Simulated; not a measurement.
## LuTlTeSe (built on the sites of a database entry of LuTlSe2): heat capacity C_V against temperature, fitted and tested on a withheld row

System: LuTlTeSe (built on the sites of a database entry of LuTlSe2), 1 Lu, 1 Tl, 1 Te and 1 Se in the cell, space group R3m. Cell as run: a = 8.189, b = 8.189, c = 8.189 Å, angles 29.4, 29.4, 29.4°, 4 atoms. From the study “LuTlTeSe (built on the sites of a database entry of LuTlSe2): from the cell to its phonons”.

Method: DFT PBEsol, scalar-relativistic, plane waves, PAW. Settings shared by all rows: cutoff 420 eV, 6×6×6 k-mesh, 2×2×2 q-mesh, fixed occupations. The program's warnings: phonon interpolation lacks quadrupole term. Without the field, the optical modes at Γ span 44 to 151 cm⁻¹. With the macroscopic field of the longitudinal modes the top of the zone-centre spectrum lies at 174 cm⁻¹, against 151 cm⁻¹ without it. The q mesh stands for a supercell only 8.3 Å across, so branches between the solved wavevectors are rough. Spin-orbit coupling is left out, which can matter for the heavy elements here. The starting cell was built on a prototype and not taken from a measurement, so the phase need not exist.

Harmonic thermodynamic functions per atom, from the density of states. Interpolated from a 2×2×2 q mesh, rough between the solved points.

Results; the value marked ? is withheld:

| temperature (K) | heat capacity C_V (J/mol-atom/K) |
| --- | --- |
| 0 | 0.00 |
| 50 | 14.95 |
| 100 | 21.38 |
| 200 | 23.95 |
| 300 | 24.49 |
| 400 | 24.69 |
| 500 | 24.78 |
| 600 | 24.83 |
| 700 | 24.86 |
| 800 | 24.88 |
| 900 | 24.89 |
| 1000 | ? |

Q: Choose a law, fit it, and give the withheld heat capacity C_V (temperature = 1000 K).

**Law.** At high temperature the harmonic heat capacity approaches 3R as C_V = 3R (1 − Θ²/20T² + b/T⁴), a parabola in 1/T², with Θ the second-moment Debye temperature. Only rows above 0.85 × 3R are used. In symbols, C_V = c0 + c1 w + c2 w², w = 10⁴/T², with heat capacity C_V in J/mol-atom/K.

**Fit.** Least squares on 9 rows gives c0 = 24.9431, c1 = -4.1132 and c2 = 0.55005.

| temperature (K) | w | computed | fit | computed − fit |
| --- | --- | --- | --- | --- |
| 100 | 1 | 21.38 | 21.380 | 0.000 |
| 200 | 0.25 | 23.95 | 23.949 | 0.001 |
| 300 | 0.11111 | 24.49 | 24.493 | -0.003 |
| 400 | 0.0625 | 24.69 | 24.688 | 0.002 |
| 500 | 0.04 | 24.78 | 24.779 | 0.001 |
| 600 | 0.027778 | 24.83 | 24.829 | 0.001 |
| 700 | 0.020408 | 24.86 | 24.859 | 0.001 |
| 800 | 0.015625 | 24.88 | 24.879 | 0.001 |
| 900 | 0.012346 | 24.89 | 24.892 | -0.002 |

The intercept, 24.94, stands against 3R = 24.94 J/(mol K). From the linear term, Θ = √(−20 × 10⁴ c1 / c0) = 182 K.

**Prediction.** At temperature = 1000 K, w = 0.01, so the law predicts 24.902 J/mol-atom/K. The computed value is 24.90 J/mol-atom/K, within one unit of its last digit of the prediction. The row lies beyond the fitted rows, so this is an extrapolation. The miss is of the size of the rounding of the printed values.

Cost of the run (DFPT phonons, PBEsol, LuTlTeSe, 4 atoms, k-mesh 6×6×6, cutoff 420 eV, q-mesh 2×2×2): 5.7 min of wall time on 8 threads of Arm Neoverse V2, shared host.

[Hosts, paths, dates, database ids (printed as entryN), source tags and the programs' standing remarks are cut or masked in the printed files.]
